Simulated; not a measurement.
# Simulated STM of Rh(111)-(2x1)-Au surface alloy, part 2 of 3

Wanted: filled- and empty-state images of Rh(111)-(2x1)-Au surface alloy.

Plane-wave DFT, PBE, built-in PAW (the session's first sound run).

So far, work function, upper face (eV): step 2 (relaxing the slab) 5.29.

### 3. Images and spectra

This step: plane-wave DFT, PBE, built-in PAW; Tersoff-Hamann images.

In the Tersoff-Hamann model the current follows the density of the states between the Fermi level and the bias, at the tip's place. That density is a faint tail, so the mesh is dense, empty bands are added and converged tightly, and narrow windows give the spectrum.

Contents of input.yaml:

```yaml
crystal:
  lattice:
    - [5.3740115369, 0.0, 0.0]
    - [1.3435028843, 2.3270152556, 0.0]
    - [0.0, 0.0, 23.8817930688]
  atoms:
    - { symbol: Rh, position: [0.0, 0.0, 0.3559196739] }
    - { symbol: Rh, position: [0.5, 0.0, 0.3559196739] }
    - { symbol: Rh, position: [0.16666667, 0.33333333, 0.4477859343] }
    - { symbol: Rh, position: [0.66666667, 0.33333333, 0.4477859343] }
    - { symbol: Rh, position: [0.330975178, 0.669024822, 0.5389352742] }
    - { symbol: Rh, position: [0.8335648081, 0.6664351919, 0.5390865779] }
    - { symbol: Rh, position: [0.0011588101, -0.0011588101, 0.6315877329] }
    - { symbol: Au, position: [0.5015209429, -0.0015209429, 0.6445688444] }
kpoints:
  mp_grid: { grid: [12, 24, 1] }
hamiltonian:
  xc: pbe
scf:
  occupations: { method: fermi_dirac, width: 0.05 }
  convergence: { dr2_threshold: 1.0e-09 }
  n_extra_bands: 18
efield:
  axis: 3
  dipole_correction: true
  ramp_position: 0.97
  ramp_width: 0.06
output:
  band_densities:
    - { e_range: [-0.1, 0] }
    - { e_range: [-0.5, 0] }
    - { e_range: [-1.0, 0] }
    - { e_range: [0, 0.1] }
    - { e_range: [0, 0.5] }
    - { e_range: [0, 1.0] }
    - { e_range: [-2.0, -1.8] }
    - { e_range: [-1.8, -1.6] }
    - { e_range: [-1.6, -1.4] }
    - { e_range: [-1.4, -1.2] }
    - { e_range: [-1.2, -1.0] }
    - { e_range: [-1.0, -0.8] }
    - { e_range: [-0.8, -0.6] }
    - { e_range: [-0.6, -0.4] }
    - { e_range: [-0.4, -0.2] }
    - { e_range: [-0.2, 0.0] }
    - { e_range: [0.0, 0.2] }
    - { e_range: [0.2, 0.4] }
    - { e_range: [0.4, 0.6] }
    - { e_range: [0.6, 0.8] }
    - { e_range: [0.8, 1.0] }
    - { e_range: [1.0, 1.2] }
    - { e_range: [1.2, 1.4] }
    - { e_range: [1.4, 1.6] }
    - { e_range: [1.6, 1.8] }
    - { e_range: [1.8, 2.0] }
  band_residual_tolerance: 0.0001
  dos: { projected: true, e_range: [-5, 4] }
  write_potential: true
  write_density: true
  volumetric_format: npy
```

Run with:

```console
$ dft run input.yaml --threads 4 --pin off --max-ram 6144MiB --backend cpu --events-out ev --progress --plain --runs-dir out
```

Numbers of over 12 decimals in the logs are rounded to 6 here.

The log of the run:

```text
[...]
Crystal: 8 atoms, lattice volume = 298.652 Å³
Basis set: ecut = 420 eV, 5837 PW (Γ)
Bands: 87, of which v1, the nominal top of the filled ones, is band 69 counted from 1 (68 counted from 0)
Symmetry: 2 space group operations
[...]
k-points: 85 of 288 (time reversal used)
[...]
SCF iter   1: F=—  HF=-57966.755746 eV  |F-HF|=—  |Δ(HF+E_count)|=         —  Δρ=1.99e-2  dr2=1.70e1  ethr=1.77e-3  p=0.023 e·Å  D=1.42e-2 V/Å  ΔV_dip=-0.34 eV  dr2_dipole=7.09e0  V_vac-E_F(+/−)=4.79/5.13 eV  ⟨swp⟩=8.4  Hψ=35676  notcnv=0  defer=257
[...]
SCF iter  12: F=-57966.604300 eV  HF=-57966.604300 eV  |F-HF|=2.55e-10  |Δ(HF+E_count)|=   3.75e-9  Δρ=2.84e-7  dr2=4.62e-10  ethr=1.00e-12  p=-0.010 e·Å  D=-5.88e-3 V/Å  ΔV_dip=0.14 eV  dr2_dipole=3.08e-11  V_vac-E_F(+/−)=5.29/5.15 eV  ⟨swp⟩=18.0  Hψ=31950  notcnv=0
SCF 1 converged in 12 iterations: F = -57966.604300 eV  dr2 = 4.62e-10
[...]
NSCF: frozen V_eff on 2 k-points
efield: sawtooth ramp at fractional position 0.9700 (kept from the solve that this one continues, or follows in the run), width 0.0600; the density the first Hamiltonian is built on has a dipole p = -0.010 e·Å; the dipole correction subtracts the counter field D = -5.88e-3 V/Å, which shifts the + side's vacuum level by +0.14 eV against the − side's; the planar-averaged density in the ramp window peaks in size at 1.3e-6 e/Å³
[...]
SCF converged after 12 iterations
Free energy (F): -57966.604300 eV
[...]
Internal energy: -57966.498854 eV  (E = F + TS)
E sigma→0 (E₀):  -57966.551577 eV
Entropy (-TS):   -0.105446 eV (-13.181 meV/atom)
Fermi energy:    5.138634 eV
Dipole field:    D = -0.005881 V/Å  (p = -0.009707 e·Å, saw-weighted, corrected)
Work function:   Φ+ = 5.2857 eV   Φ− = 5.1453 eV
[...]
--- Band table (eV; the first three rows and the last of 85) ---
  k-point 0: bands = [... 65 lower, 4.8261, 4.9070, 4.9835, 5.3336, 5.4183, 5.5093, 5.5234, 5.6970, ... 14 higher]
  k-point 1: bands = [... 65 lower, 4.6615, 4.8757, 5.1143, 5.1871, 5.3093, 5.4632, 5.5180, 5.6020, ... 14 higher]
  k-point 2: bands = [... 65 lower, 4.5224, 4.7611, 4.8468, 4.9363, 5.2157, 5.3054, 5.4635, 5.5449, ... 14 higher]
  k-point 84: bands = [... 65 lower, 4.4266, 4.8151, 5.3217, 5.5112, 5.6824, 5.8107, 6.0038, 7.5839, ... 14 higher]
--- Band densities, each state counted as filled ---
  window                                       electrons  max residual (eV)  cut levels
  e_range: [-0.1, 0]                            1.513889             4.6e-6           0
  e_range: [-0.5, 0]                            5.729167             4.6e-6           0
  e_range: [-1, 0]                             12.395833             4.6e-6           0
  e_range: [0, 0.1]                             1.201389             6.2e-6           0
  e_range: [0, 0.5]                             6.694444             3.3e-5           0
  e_range: [0, 1]                              10.756944             4.9e-5           0
  e_range: [-2, -1.8]                           2.340278             2.9e-6           0
  e_range: [-1.8, -1.6]                         2.076389             2.7e-6           0
  e_range: [-1.6, -1.4]                         2.423611             2.7e-6           0
  e_range: [-1.4, -1.2]                         2.270833             2.8e-6           0
  e_range: [-1.2, -1]                           2.631944             2.9e-6           0
  e_range: [-1, -0.8]                           2.791667             3.1e-6           0
  e_range: [-0.8, -0.6]                         2.562500             3.1e-6           0
  e_range: [-0.6, -0.4]                         2.229167             3.0e-6           0
  e_range: [-0.4, -0.2]                         2.291667             3.1e-6           0
  e_range: [-0.2, 0]                            2.520833             4.6e-6           0
  e_range: [0, 0.2]                             2.562500             2.0e-5           0
  e_range: [0.2, 0.4]                           2.875000             2.2e-5           0
  e_range: [0.4, 0.6]                           2.548611             4.9e-5           0
  e_range: [0.6, 0.8]                           1.979167             3.7e-5           0
  e_range: [0.8, 1]                             0.791667             4.2e-5           0
  e_range: [1, 1.2]                             0.576389             3.0e-5           0
  e_range: [1.2, 1.4]                           0.305556             3.4e-5           0
  e_range: [1.4, 1.6]                           0.583333             4.9e-5           0
  e_range: [1.6, 1.8]                           0.479167             4.1e-5           0
  e_range: [1.8, 2]                             0.513889             2.3e-5           0
```

Run time: 1.8 min. Hardware: 4 threads of AMD EPYC 7R43, shared host; peak memory 2.4 GiB; 7 min of CPU time.

This step gave:

| Property | Result |
| --- | --- |
| energy at zero smearing | -57966.5516 eV |
| work function, upper face | 5.286 eV |
| work function, lower face | 5.145 eV |
| dipole along the normal | -0.009707 e·Å |
| decay constant at -0.1 V | 1.239 Å⁻¹ |
| decay constant at -0.5 V | 1.243 Å⁻¹ |
| decay constant at -1 V | 1.265 Å⁻¹ |
| decay constant at +0.1 V | 1.185 Å⁻¹ |
| decay constant at +0.5 V | 1.169 Å⁻¹ |
| decay constant at +1 V | 1.148 Å⁻¹ |
| step between the vacuum levels | 0.1405 eV |

Tip height over the top atom over a1 and a2. Constant current at the density 6.671e-06 e/Å^3, sample bias +0.1 V.

Values in Å, 12 rows by 16 columns, each cell a mean:
```
3.60 3.58 3.56 3.52 3.47 3.44 3.41 3.41 3.41 3.43 3.45 3.48 3.51 3.54 3.57 3.59
3.59 3.58 3.56 3.52 3.48 3.44 3.41 3.40 3.41 3.43 3.45 3.48 3.51 3.54 3.57 3.59
3.58 3.58 3.55 3.52 3.48 3.44 3.41 3.40 3.41 3.43 3.45 3.48 3.50 3.53 3.56 3.58
3.57 3.57 3.55 3.52 3.48 3.44 3.41 3.40 3.40 3.43 3.45 3.48 3.50 3.53 3.55 3.57
3.57 3.56 3.54 3.51 3.47 3.44 3.41 3.39 3.40 3.42 3.45 3.48 3.51 3.53 3.55 3.56
3.56 3.55 3.53 3.50 3.47 3.44 3.41 3.39 3.40 3.42 3.45 3.48 3.51 3.54 3.55 3.56
3.56 3.55 3.53 3.50 3.47 3.43 3.41 3.40 3.40 3.42 3.45 3.49 3.52 3.55 3.56 3.57
3.57 3.55 3.53 3.49 3.46 3.43 3.41 3.40 3.40 3.42 3.45 3.49 3.52 3.55 3.57 3.58
3.58 3.56 3.53 3.50 3.46 3.43 3.41 3.40 3.41 3.42 3.45 3.49 3.52 3.56 3.58 3.59
3.59 3.57 3.54 3.50 3.46 3.43 3.41 3.41 3.41 3.43 3.45 3.49 3.52 3.56 3.58 3.59
3.60 3.58 3.54 3.51 3.47 3.43 3.42 3.41 3.41 3.43 3.45 3.48 3.52 3.56 3.58 3.60
3.60 3.58 3.55 3.51 3.47 3.43 3.41 3.41 3.41 3.43 3.45 3.48 3.52 3.55 3.58 3.60
```
Columns: a1 from 0 to 0.944; rows upwards: a2 from 0 to 0.944.

Tip height over the top atom over a1 and a2. Constant current at the density 7.459e-06 e/Å^3, sample bias -0.1 V.

Values in Å, 12 rows by 16 columns, each cell a mean:
```
3.59 3.57 3.53 3.48 3.44 3.41 3.40 3.42 3.45 3.47 3.49 3.51 3.53 3.56 3.58 3.59
3.59 3.57 3.53 3.49 3.44 3.40 3.40 3.41 3.44 3.47 3.49 3.51 3.53 3.56 3.58 3.59
3.58 3.56 3.53 3.49 3.44 3.40 3.39 3.40 3.43 3.46 3.49 3.51 3.53 3.55 3.57 3.58
3.57 3.56 3.52 3.48 3.44 3.40 3.38 3.39 3.42 3.45 3.48 3.51 3.53 3.55 3.57 3.58
3.57 3.55 3.52 3.48 3.44 3.40 3.38 3.39 3.41 3.44 3.47 3.51 3.53 3.55 3.57 3.57
3.57 3.54 3.51 3.47 3.44 3.40 3.39 3.39 3.41 3.44 3.47 3.50 3.53 3.56 3.57 3.57
3.57 3.54 3.51 3.47 3.43 3.41 3.39 3.39 3.41 3.43 3.47 3.50 3.53 3.56 3.57 3.58
3.57 3.54 3.51 3.47 3.43 3.41 3.40 3.40 3.41 3.44 3.47 3.50 3.53 3.56 3.58 3.58
3.58 3.55 3.51 3.47 3.43 3.41 3.41 3.41 3.43 3.44 3.47 3.50 3.53 3.56 3.58 3.59
3.58 3.56 3.52 3.47 3.43 3.41 3.41 3.42 3.44 3.45 3.47 3.50 3.53 3.56 3.59 3.59
3.59 3.56 3.52 3.48 3.44 3.41 3.41 3.43 3.44 3.46 3.48 3.50 3.53 3.56 3.59 3.60
3.59 3.57 3.53 3.48 3.44 3.41 3.41 3.43 3.45 3.47 3.49 3.51 3.53 3.56 3.58 3.60
```
Columns: a1 from 0 to 0.944; rows upwards: a2 from 0 to 0.944.

Tip height over the top atom over a1 and a2. Constant current at the density 2.957e-05 e/Å^3, sample bias -0.5 V.

Ten even steps from '0' (3.468 Å) to '9' (3.534 Å):
```
986410135677655689
986420024677655678
886420014677665678
876420013567665567
765420012456665566
665320002356655556
554310001345555555
543210001234555555
543110011234455665
542100012233456666
542100112333456676
642000123333456777
753100134444456788
863100134554456788
864100135655456799
975200135666556799
985310135676556799
986310135777656789
```
Columns: a1 from 0 to 0.944; rows upwards: a2 from 0 to 0.944.

Tip height over the top atom over a1 and a2. Constant current at the density 5.753e-05 e/Å^3, sample bias -1 V.

Values in Å, 12 rows by 16 columns, each cell a mean:
```
3.496 3.491 3.482 3.476 3.478 3.491 3.511 3.532 3.545 3.546 3.536 3.520 3.506 3.497 3.496 3.497
3.494 3.490 3.483 3.476 3.476 3.486 3.505 3.525 3.540 3.544 3.537 3.523 3.508 3.498 3.494 3.494
3.489 3.486 3.481 3.476 3.475 3.483 3.497 3.515 3.531 3.537 3.533 3.523 3.509 3.498 3.492 3.489
3.484 3.482 3.478 3.475 3.475 3.482 3.493 3.508 3.523 3.529 3.528 3.520 3.508 3.498 3.491 3.486
3.480 3.476 3.474 3.474 3.476 3.483 3.492 3.504 3.514 3.519 3.519 3.514 3.506 3.498 3.490 3.484
3.478 3.473 3.471 3.472 3.478 3.485 3.495 3.504 3.511 3.513 3.512 3.509 3.503 3.497 3.491 3.484
3.479 3.471 3.468 3.470 3.479 3.491 3.502 3.509 3.512 3.510 3.507 3.503 3.500 3.496 3.492 3.487
3.481 3.473 3.467 3.470 3.480 3.494 3.508 3.516 3.518 3.513 3.506 3.501 3.497 3.496 3.495 3.490
3.487 3.477 3.470 3.470 3.480 3.498 3.515 3.526 3.527 3.520 3.510 3.501 3.496 3.496 3.497 3.494
3.491 3.482 3.472 3.471 3.480 3.499 3.518 3.532 3.535 3.529 3.516 3.504 3.497 3.496 3.498 3.497
3.496 3.487 3.477 3.473 3.480 3.498 3.519 3.537 3.544 3.538 3.525 3.510 3.499 3.496 3.498 3.499
3.497 3.490 3.480 3.474 3.479 3.495 3.517 3.536 3.547 3.544 3.531 3.515 3.502 3.497 3.498 3.499
```
Columns: a1 from 0 to 0.944; rows upwards: a2 from 0 to 0.944.

Density over a1 and a2. Constant height 3.5 Å over the top atom, sample bias +1 V.

Ten even steps from '_' (7.96 × 1e-5 e/Å³) to '@' (9.08 × 1e-5 e/Å³):
```
====--::::::==**%%@@@@@@##++========
====--::::::==**%%@@@@@@##++==----==
------::::::--++##@@@@@@##++==------
------::::::--++**%%@@%%##++==--::::
::::::::::::--==**##%%%%##++==::::::
....::::::::--==++##%%%%##++==::....
__......::::--==++**######++==::....
______....::--==++**####**++==--....
______....::--==++****##**++==--::..
________..::==++++********++==--::..
________..::==++**********++++==--::
..______..::==****####****++++==--::
::..____..--==**########**++++++==--
--..____..--++**%%%%%%##**++++++====
--::......--++##%%@@%%##**++++++++==
==--::....::++##%%@@@@%%**++++++++++
==--::....::==##%%@@@@%%##++++++++++
====--::..::==**%%@@@@%%##++======++
```
Columns: a1 from 0 to 0.944; rows upwards: a2 from 0 to 0.944.

Table of local density of states 4 A over the top atom by energy, zero at the Fermi level; values in e/(Å³ eV):

```csv
energy (eV),mean over the cell,over Au (atom 8),over Rh (atom 7)
-1.90,8.5e-6,1.1e-5,6.2e-6
-1.70,8.0e-6,1.1e-5,5.0e-6
-1.50,7.7e-6,9.3e-6,6.2e-6
-1.30,1.2e-5,1.7e-5,7.2e-6
-1.10,1.2e-5,1.8e-5,7.5e-6
-0.90,1.0e-5,1.4e-5,7.7e-6
-0.70,1.7e-5,1.9e-5,1.7e-5
-0.50,1.7e-5,1.9e-5,1.5e-5
-0.30,2.0e-5,2.2e-5,2.0e-5
-0.10,1.7e-5,1.4e-5,2.0e-5
-0.05,2.2e-5,1.9e-5,2.6e-5
0.05,2.1e-5,1.7e-5,2.5e-5
0.10,2.5e-5,2.4e-5,2.7e-5
0.30,2.6e-5,2.7e-5,2.5e-5
0.50,2.9e-5,3.1e-5,2.9e-5
0.70,3.8e-5,4.1e-5,3.6e-5
0.90,1.8e-5,1.9e-5,1.8e-5
1.10,6.0e-5,6.6e-5,5.7e-5
1.30,4.3e-5,4.4e-5,4.2e-5
1.50,2.5e-5,2.2e-5,3.0e-5
1.70,7.5e-5,7.9e-5,7.2e-5
1.90,6.8e-5,7.8e-5,6.2e-5
```

States from 0 to 1 eV. Planar mean of the window's density against height over the top atom:

```csv
height over the top atom (Å),planar mean of the window's density (e/Å³)
1.50,0.00586
1.75,0.00360
2.00,0.00217
2.25,0.00129
2.50,7.6e-4
2.75,4.5e-4
3.00,2.6e-4
3.25,1.5e-4
3.50,8.5e-5
3.75,4.8e-5
4.00,2.7e-5
4.25,1.5e-5
4.50,8.5e-6
4.75,4.7e-6
5.00,2.6e-6
5.25,1.5e-6
5.50,8.1e-7
5.75,4.5e-7
6.00,2.5e-7
6.25,1.4e-7
6.50,7.8e-8
6.75,4.4e-8
```

Projected DOS per atom over height of the atomic layer and energy from the Fermi level. Layers: Rh2 Rh2 Rh2 RhAu from below.

Ten even steps from '0' (0.14 states/eV) to '9' (2.46 states/eV), each cell a mean:
```
0000
0000
0000
0000
0000
0000
0000
2221
6773
7764
6454
8456
7475
6356
7446
9666
7776
5765
3446
5467
4536
5856
```
Columns: height of the atomic layer (Å) from 8.5 to 15.2; rows upwards: energy from the Fermi level (eV) from -4.97 to 3.92.

Band density in the ca plane at fractional y = 0.000, with atoms of Rh and Au within 0.2 Å of it.

Ten steps, logarithmic in the rise over the least value, from '0' (0.00 Å⁻³) to '9' (0.16 Å⁻³), each cell a mean:
```
46788862011100122115899764210000000000000000
34576531233211344312578543210000000000000000
22333212455422456421244322100000000000000000
22222113565422455531112211100000000000000000
23455322344321344431124421100000000000000000
35677741122210222220246643100000000000000000
47999962011100011110356654210000000000000000
46888851011100111210246654210000000000000000
34566421233311233321125532100000000000000000
22333213455421355431112221100000000000000000
12222113555421455531233221100000000000000000
23455312444421344322466432100000000000000000
46777641122211222114689764210000000000000000
57999962011100111026999975310000000000000000
```
Columns run along c (16.0 Å, from fractional 0.30 to 0.97 of the cell), rows up along a (5.4 Å). Atoms in or near the plane, at fractional coordinates: Rh at (0.36, 0.00), Rh at (0.36, 0.50), Rh at (0.63, 0.00), Au at (0.64, 0.50).

Band density in the ca plane at fractional y = 0.000, with atoms of Rh and Au within 0.2 Å of it.

Ten steps, logarithmic in the rise over the least value, from '0' (0.00 Å⁻³) to '9' (0.64 Å⁻³), each cell a mean:
```
35788852012100111125899864210000000000000000
24566531233311233213578643100000000000000000
12333212455422455421344321100000000000000000
12222212465422455431112211100000000000000000
23455422344322344421124422100000000000000000
35787741122211222210145543100000000000000000
46899852011100111110356654210000000000000000
46888751112100112210246643210000000000000000
34667531233211233321135532100000000000000000
22333212455322355431112221100000000000000000
12222112565322455531233221100000000000000000
23455422344311344322466532100000000000000000
35777631122211222214688764210000000000000000
46899852011100111026999975210000000000000000
```
Columns run along c (16.0 Å, from fractional 0.30 to 0.97 of the cell), rows up along a (5.4 Å). Atoms in or near the plane, at fractional coordinates: Rh at (0.36, 0.00), Rh at (0.36, 0.50), Rh at (0.63, 0.00), Au at (0.64, 0.50).

Band density in the ca plane at fractional y = 0.000, with atoms of Rh and Au within 0.2 Å of it.

Values in units of 1e-1 Å⁻³, 8 rows by 16 columns, each cell a mean:
```
1.7 6.3 1.1 0.3 0.2 0.3 0.2 4.8 5.8 0.5 0.0 0.0 0.0 0.0 0.0 0.0
0.4 0.7 0.3 1.4 0.5 1.1 0.8 0.6 0.8 0.1 0.0 0.0 0.0 0.0 0.0 0.0
0.6 1.5 0.4 1.0 0.4 0.9 0.7 0.2 0.6 0.2 0.0 0.0 0.0 0.0 0.0 0.0
2.1 8.1 1.3 0.2 0.1 0.2 0.2 0.8 2.1 0.6 0.0 0.0 0.0 0.0 0.0 0.0
1.9 5.8 1.0 0.3 0.2 0.3 0.3 0.5 1.7 0.4 0.0 0.0 0.0 0.0 0.0 0.0
0.4 0.7 0.3 1.3 0.4 1.1 0.9 0.2 0.3 0.1 0.0 0.0 0.0 0.0 0.0 0.0
0.7 1.6 0.4 1.0 0.3 0.9 0.6 1.4 1.8 0.2 0.0 0.0 0.0 0.0 0.0 0.0
2.4 8.6 1.3 0.2 0.1 0.2 0.2 7.0 7.8 0.6 0.0 0.0 0.0 0.0 0.0 0.0
```
Columns run along c (16.0 Å, from fractional 0.30 to 0.97 of the cell), rows up along a (5.4 Å). Atoms in or near the plane, at fractional coordinates: Rh at (0.36, 0.00), Rh at (0.36, 0.50), Rh at (0.63, 0.00), Au at (0.64, 0.50).

By hand: a state at energy E under a flat barrier decays with κ = 0.512 √(barrier in eV) Å⁻¹. For the window at +0.1 V the mean barrier is 5.29 − (+0.05) = 5.24 eV, so κ = 1.17 Å⁻¹ for states at the zone centre; the fit gives 1.18 Å⁻¹. The two agree.

Over the biases and setpoints the corrugation runs from 0.044 to 0.22 Å.

(Continued in part 3 of 3.)

[Logs are printed without paths, hosts, clocks, repeated set-up lines and the standing remarks that a program may print on its own settings, such as how far it seeks lower states.]

[Hosts, paths, dates, database ids (printed as entryN), source tags and the programs' standing remarks are cut or masked in the printed files.]
